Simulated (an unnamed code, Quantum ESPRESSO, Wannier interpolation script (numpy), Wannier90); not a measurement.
# free-standing triangular Cr monolayer, spacing 3.072 A: Hall conductivities by two programs, part 2 of 2

Aim: run one cell of free-standing triangular Cr monolayer, spacing 3.072 A through two programs and see how far the Hall conductivities agree.

unnamed code, and Quantum ESPRESSO with Wannier90; PBEsol, plane waves, spinors with spin–orbit coupling; Wannier interpolation.

So far. Step 4 (Berry-phase sums): On the meshes from coarse to fine the spin Hall component z:xy at 300 K reads 0.486, 0.780 and 0.559 (hbar/e) e²/h. The last step changes it by about 40 %, so the sum is not converged. Step 5 (SCF on spinors, Quantum ESPRESSO): The run ends ferromagnetic, in the typed pattern.

## Step 8: Wannier90

Level of this step: PBEsol plane-wave DFT on spinors with spin-orbit coupling, PseudoDojo norm-conserving fully relativistic potentials; Wannier functions (Wannier90).

The subspace is chosen for smoothness across the zone with the frozen states kept; with no localisation steps the functions are the projections of the trial orbitals on that subspace.

File w.win:

```
num_wann = 18
num_bands = 81
exclude_bands = 1-8
dis_win_max = 24.64
dis_froz_max = 1.48
dis_num_iter = 100
dis_conv_tol = 1e-7
dis_mix_ratio = 0.8
num_iter = 0
conv_tol = 1e-6
conv_window = 4
num_print_cycles = 50
guiding_centres = true
spinors = true
spn_formatted = true
write_u_matrices = true
begin projections
f=0.000000,0.000000,0.500000:s;p;d
end projections
begin unit_cell_cart
ang
 3.07200000 0.00000000 0.00000000
 -1.53600000 2.66043000 0.00000000
 0.00000000 0.00000000 14.00000000
end unit_cell_cart
begin atoms_frac
Cr 0.00000000 0.00000000 0.50000000
end atoms_frac
mp_grid = 5 5 1
begin kpoints
 0.0000000000 0.0000000000 0.0000000000
 0.0000000000 0.2000000000 0.0000000000
 0.0000000000 0.4000000000 0.0000000000
 ... (the rest of the uniform mesh)
end kpoints
```

Started as:

```
$ OMP_NUM_THREADS=1 mpirun -n 2 wannier90.x w > wannier90.out
```

The log of the run:

```text
[excerpt: banners, tables of k-points and intermediate centres left out]
                                    SYSTEM
                                    ------
                              Lattice Vectors (Ang)
                    a_1     3.072000   0.000000   0.000000
                    a_2    -1.536000   2.660430   0.000000
                    a_3     0.000000   0.000000  14.000000
                   Unit Cell Volume:     114.41977  (Ang^3)
                        Reciprocal-Space Vectors (Ang^-1)
                    b_1     2.045308   1.180859  -0.000000
[...]
 All done: wannier90 exiting
```

Read from the output:

```
gauge-invariant spread : 17.09 Å²
diagonal spread        : 2.57e-5 Å²
off-diagonal spread    : 12.11 Å²
total spread           : 29.20 Å²
```

Interpolated by postw90 (geninterp) along a path through the zone, the model misses the run's bands near the Fermi energy by 45 meV r.m.s. (249 meV at most).

## Step 9: Berry-phase sums

The same sums are made on Wannier90's model.

A script takes Wannier90's subspace and gauge as they are, with no iterations of its own, and reads the exact spin matrices. Pairs of states closer than 0.02 eV are damped in the spin and orbital sums (the key broadening serves the optics alone). Meshes are rounded to multiples of the Wannier mesh, and the results are averaged over the point group, which imposes its zeros and equalities. The key l_leaves_out drops the listed p shells from the orbital operator. The cell holds 14.0 Å along the normal, vacuum included. Logs give S/cm of that cell; tables and results give the sheet's conductance, and components with a current or field along the normal have no meaning. The axis is that of the majority spin, which the programs print as a positive magnetization.

File berry.in:

```
seed = w
model = wannier90
reduce_mesh = true
fermi_energy = -1.51523
temperature = 300
threads = 2
electrons = 6
moments = 0.000 0.000 4.257
meshes = 60 60 1  130 130 1  195 195 1
outer_window = -6.49 24.64
frozen_window = -6.49 1.48
l_leaves_out = 2  # p shells of the metals
broadening = 0.1
plane = -0.5 -0.5 -0.0  1 0 0  0 1 0
plane_points = 61
node_window = 0.2
node_mesh = 14
```

Started as:

```
$ python berry.py berry.in
```

The log of the run:

```text
Wannier interpolation of Berry-phase quantities

 bands 81, functions 18, k-points 25 (5 5 1), neighbours 8
 states in the outer window: 69 to 78; frozen: 9 to 12
 subspace: Omega_I = 17.0869 A^2 [...]; least singular value of the projections 2.51e-01; [...]; share on the trial orbitals 0.9749
 total spread 29.1998 A^2
   n      centre (A)                     spread (A^2)
   1    0.0000    0.0000    7.0000     2.2603
   2    0.0000    0.0000    7.0000     2.4247
   3    0.0000    0.0000    7.0000     3.0558
   4    0.0000    0.0000    7.0000     2.9067
   5    0.0000    0.0000    7.0000     2.4394
   6    0.0000    0.0000    7.0000     2.6023
[...]
sums are averaged over 24 operations of the point group (12 with time reversal)
 Fermi level of the model for 6 electrons at 300 K: -1.4500 eV (+65 meV from the typed one)
 model ready after 1 s

 anomalous Hall conductivity at the Fermi level (S/cm)
   mesh            T = 0: yz          zx          xy    |  T: yz          zx          xy       seconds   points summed
   60   60    1          0.0         0.0      -169.3  |         0.0         0.0      -176.9       0.9      3600
  130  130    1          0.0         0.0      -886.5  |         0.0         0.0      -408.3       0.5      1750
  195  195    1          0.0         0.0      -561.1  |         0.0         0.0      -348.7       0.9      3675
 mesh 60 60 1: spin Hall z:xy x:yz y:zx      86.4       0.5       0.7; orbital     245.2     -93.2      54.0; Nernst   0.000   0.000  -0.028
 mesh 130 130 1: spin Hall z:xy x:yz y:zx     176.7       0.5       0.8; orbital     259.1     -93.2      59.3; Nernst   0.000   0.000  -0.328
 mesh 195 195 1: spin Hall z:xy x:yz y:zx     156.6       0.5       0.8; orbital     244.5     -93.2      53.3; Nernst   0.000   0.000   0.241
 largest part removed by the averaging on the shifted mesh 60 60 1 (noise of model and mesh): ahc 0, shc 0, ohc 8

 at the Fermi level, T = 300 K: states below 6.000, density of states 0.843 /eV a cell
 anomalous Nernst conductivity yz zx xy (A/(m K)):     0.000     0.000     0.241
 plasma energies xx yy zz (eV):    2.902    2.902    0.000
 spin moment of the model (muB):    0.000    0.000    4.908
 orbital moment about the atoms (muB):   0.0000   0.0000  -0.0173
 spin Hall conductivity ((hbar/e) S/cm); rows current, columns field
   x         0.0        0.0        0.0
             0.0        0.0        0.5
             0.0       -0.8        0.0
   y         0.0        0.0       -0.5
             0.0        0.0        0.0
             0.8        0.0        0.0
   z         0.0      156.6        0.0
          -156.6        0.0        0.0
             0.0        0.0        0.0
 orbital (atom-centred) Hall conductivity ((hbar/e) S/cm); rows current, columns field
   x         0.0        0.0        0.0
             0.0        0.0      -93.2
             0.0      -53.3        0.0
   y         0.0        0.0       93.2
             0.0        0.0        0.0
            53.3        0.0        0.0
   z         0.0      244.5        0.0
          -244.5        0.0        0.0
             0.0        0.0        0.0
[...]
curvature map on 61 x 61 points: largest |Omega| x y z (A^2)        0.0        0.0    23462.9

 touching points of neighbouring bands within 0.2 eV: 4 found (0 s; the search isn't exhaustive)
    k (fractional)              lower band  E-EF (eV)  Chern number
   0.4118  -0.3851   0.0000        6      -0.008 line or unresolved
  -0.3851   0.4118   0.0000        6      -0.008 line or unresolved
  -0.4148   0.0287   0.0000        6       0.009 line or unresolved
   0.0287  -0.4147   0.0000        6       0.009 line or unresolved

 done after 4 s
```

Elapsed: 4.2 s, on 2 threads; peak memory 0.15 GiB; 6.6 s of CPU time.

Counting electrons on the dense mesh moves the Fermi energy by +65 meV from the typed one; the mesh and smearing of the self-consistent run and the miss of the model all enter. All sums of the script use the moved value.

The model follows the run's bands within 1.5 eV of the Fermi energy to 45 meV r.m.s. and 249 meV at worst, inside the 50 and 400 meV that were set as limits.

On the meshes from coarse to fine the Hall conductance at 300 K reads -0.639, -1.476 and -1.260 e²/h. The last step changes it by about 17 %, so the sum is not converged.

On the meshes from coarse to fine the spin Hall component z:xy at 300 K reads 0.312, 0.639 and 0.566 (hbar/e) e²/h. The last step changes it by about 13 %, so the sum is not converged.

## Step 10: Side by side

Potentials: norm-conserving in the unnamed code, norm-conserving in Quantum ESPRESSO (the same PseudoDojo files). Cutoffs 1020 and 1088.5 eV, self-consistent meshes 8×8×1 and 8×8×1, smearing 0.05 and 0.05 eV.

| quantity | unnamed code | Quantum ESPRESSO |
| --- | --- | --- |
| Hall conductivity, xy (e²/h) | -1.232 | -1.26 |
| spin Hall conductivity ((hbar/e) e²/h) | 0.559 | 0.566 |
| miss along the path near the Fermi energy, r.m.s. (eV) | 0.04638 | 0.0446 |

The runs together. The anomalous Hall conductivity by shift of the Fermi energy, zero at the neutral filling:

| shift of the Fermi energy (eV) | unnamed code (e²/h) | Quantum ESPRESSO (e²/h) |
| --- | --- | --- |
| -1.50 | -0.043 | 0.047 |
| -1.40 | 0.237 | 0.186 |
| -1.30 | 1.06 | 1.09 |
| -1.20 | 1.17 | 1.1 |
| -1.10 | 0.463 | 0.411 |
| -1.00 | 0.171 | 0.155 |
| -0.90 | 0.064 | 0.067 |
| -0.80 | 0.031 | 0.089 |
| -0.65 | -0.15 | -0.547 |
| -0.55 | -0.321 | -0.33 |
| -0.45 | -0.381 | -0.382 |
| -0.35 | -0.567 | -0.554 |
| -0.25 | -0.169 | -0.173 |
| -0.15 | -0.244 | -0.273 |
| -0.05 | -0.759 | -0.864 |
| 0.00 | -1.23 | -1.26 |
| 0.05 | -1.12 | -0.984 |
| 0.15 | -0.351 | -0.32 |
| 0.25 | -0.165 | -0.165 |
| 0.35 | -0.102 | -0.109 |
| 0.45 | -0.067 | -0.079 |
| 0.55 | -0.043 | -0.059 |
| 0.65 | -0.034 | -0.043 |
| 0.80 | -0.035 | -0.031 |
| 0.90 | -0.043 | -0.031 |
| 1.00 | -0.051 | -0.036 |
| 1.10 | -0.04 | -0.056 |
| 1.20 | -0.008 | -0.206 |
| 1.30 | -0.021 | -0.133 |
| 1.40 | -0.017 | -0.021 |
| 1.50 | -0.024 | -0.024 |

## Step 11: Summary of results

| Item | Value |
| --- | --- |
| Hall conductivity, xy, the unnamed code | -1.232 e²/h |
| Hall conductivity, xy, Quantum ESPRESSO | -1.26 e²/h |
| spin Hall conductivity, the unnamed code | 0.559 (hbar/e) e²/h |
| spin Hall conductivity, Quantum ESPRESSO | 0.566 (hbar/e) e²/h |

The Hall conductivities, -1.23 and -1.26, differ by 2.2 % of the larger, which lies inside the last mesh step of the sums (0.79), so no difference between the programs is shown. The spin Hall conductivities, 0.559 and 0.566, differ by 1.2 % of the larger, which lies inside the last mesh step of the sums (0.22), so no difference between the programs is shown. In doubt for the unnamed code: the Hall value (not converged in the mesh) and the spin Hall value (not converged in the mesh). A shift of the Fermi energy by ±0.1 eV moves the largest component of the unnamed-code model between -1.23 and -0.4 e²/h, so doping, disorder or another functional can change it much. In doubt for Quantum ESPRESSO: the Hall value (not converged in the mesh) and the spin Hall value (not converged in the mesh). Over the scan the two curves (xy) lie furthest apart at a shift of -0.65 eV (-0.15 against -0.547), which is 30 % of the larger curve's peak; it is a single point of the scan and may be an artefact of the mesh. Both models are summed by one script on like meshes, so this tests the states and the Wannier functions, not the sum. The spin operators differ too: projected for the unnamed code, exact for Quantum ESPRESSO. The self-consistent runs give net moments of 4.85 and 4.85 μB a cell. In the results only the spin Hall component with the spin along the moments is given; where spin–orbit splittings are small, it also hangs on the damping of close pairs (0.02 eV here). Only the intrinsic part is computed; wherever there are carriers, scattering adds side-jump and skew parts of either sign. The typed magnetic state was kept; it was not shown to be the lowest, and a real sample may order otherwise. The atoms were not relaxed.

[Logs and program files are shortened in this print: banners, set-up blocks, solver, clock and traceback lines can be left out without a mark of their own.]

[Logs are printed without paths, hosts, clocks, repeated set-up lines and the standing remarks that a program may print on its own settings, such as how far it seeks lower states.]

[Hosts, paths, dates, database ids (printed as entryN), source tags and the programs' standing remarks are cut or masked in the printed files.]

[Where a cell is said to come from a database of computed structures, the database is the Materials Project.]

[Lattice constants of own cells that a recipe calls measured were typed without a cited source.]

[This study's Quantum ESPRESSO runs used version 7.5.]
